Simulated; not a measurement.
## Simulated STM of Hf(0001)-(√3×√3)R30°-S, hcp site: cost of one run

Plane-wave DFT, RPBE, built-in PAW; Tersoff-Hamann images, but for the change named below. The cell holds 13 atoms.

The input, input.yaml:

```yaml
crystal:
  lattice:
    - [5.5425625842, 0.0, 0.0]
    - [2.7712812921, 4.8, 0.0]
    - [0.0, 0.0, 26.7708153469]
  atoms:
    - { symbol: Hf, position: [0.0, 0.3333333333, 0.317509941] }
    - { symbol: Hf, position: [0.3333333333, 0.6666666667, 0.317509941] }
    - { symbol: Hf, position: [0.6666666667, 0.0, 0.317509941] }
[... 4 atom lines left out ...]
    - { symbol: Hf, position: [0.3333333333, 0.6666666667, 0.5081987374] }
    - { symbol: Hf, position: [0.6666666667, 0.0, 0.5083981051] }
    - { symbol: Hf, position: [-0.0054364879, 0.0, 0.5990572499] }
    - { symbol: Hf, position: [0.3387698212, 0.3278968454, 0.5990572499] }
    - { symbol: Hf, position: [0.6666666667, 0.6721031546, 0.5990572499] }
    - { symbol: S, position: [0.6666666667, 1.0, 0.6652411295] }
kpoints:
  mp_grid: { grid: [12, 12, 1] }
hamiltonian:
  xc: rpbe
scf:
  occupations: { method: fermi_dirac, width: 0.05 }
  convergence: { dr2_threshold: 1.0e-09 }
  n_extra_bands: 26
efield:
  axis: 3
  dipole_correction: true
  ramp_position: 0.97
  ramp_width: 0.06
output:
  band_densities: [{ e_range: [-0.4, 0] }, { e_range: [0, 0.4] }]
  write_potential: true
  write_density: true
  volumetric_format: npy
```

Launch:

```
> dft run input.yaml --threads 4 --pin off --max-ram 6144MiB --backend cpu --events-out ev --progress --plain --runs-dir out
```

The cutoff in use is 420 eV. For reference, a run of the same kind (13 atoms, 3 k-points, 185 bands and 13,961 plane waves; 13 SCF cycles) took 16 s and 2 GiB on the same hardware.

What time and memory should one allow on 4 threads of Arm Neoverse V2, shared host?

A cutoff of 420 eV is a sphere of radius 10.5 Å⁻¹, so a cell of 712 Å³ holds about V·G³/6π² = 13,919 plane waves. At two electrons a band, the 318 electrons need 159 bands, and 26 more are carried. Symmetry cuts the 12×12×1 mesh from 144 to 19 points. The run has 19 k-points, 185 bands and 13,961 plane waves. Taking the work of a cycle as k-points × spins × bands × plane waves, that is 6.3 times the reference, or 1.7 min at the reference's 13 cycles. The run needed as many. One copy of the wavefunctions takes 0.73 GiB at 16 bytes a coefficient, against 0.12 GiB in the reference; grids, projectors and work arrays come on top. Measured: about 1.9 min, with a peak of 4.2 GiB. The estimate holds within 25 %.

[Logs are printed without paths, hosts, clocks, repeated set-up lines and the standing remarks that a program may print on its own settings, such as how far it seeks lower states.]

[Hosts, paths, dates, database ids (printed as entryN), source tags and the programs' standing remarks are cut or masked in the printed files.]
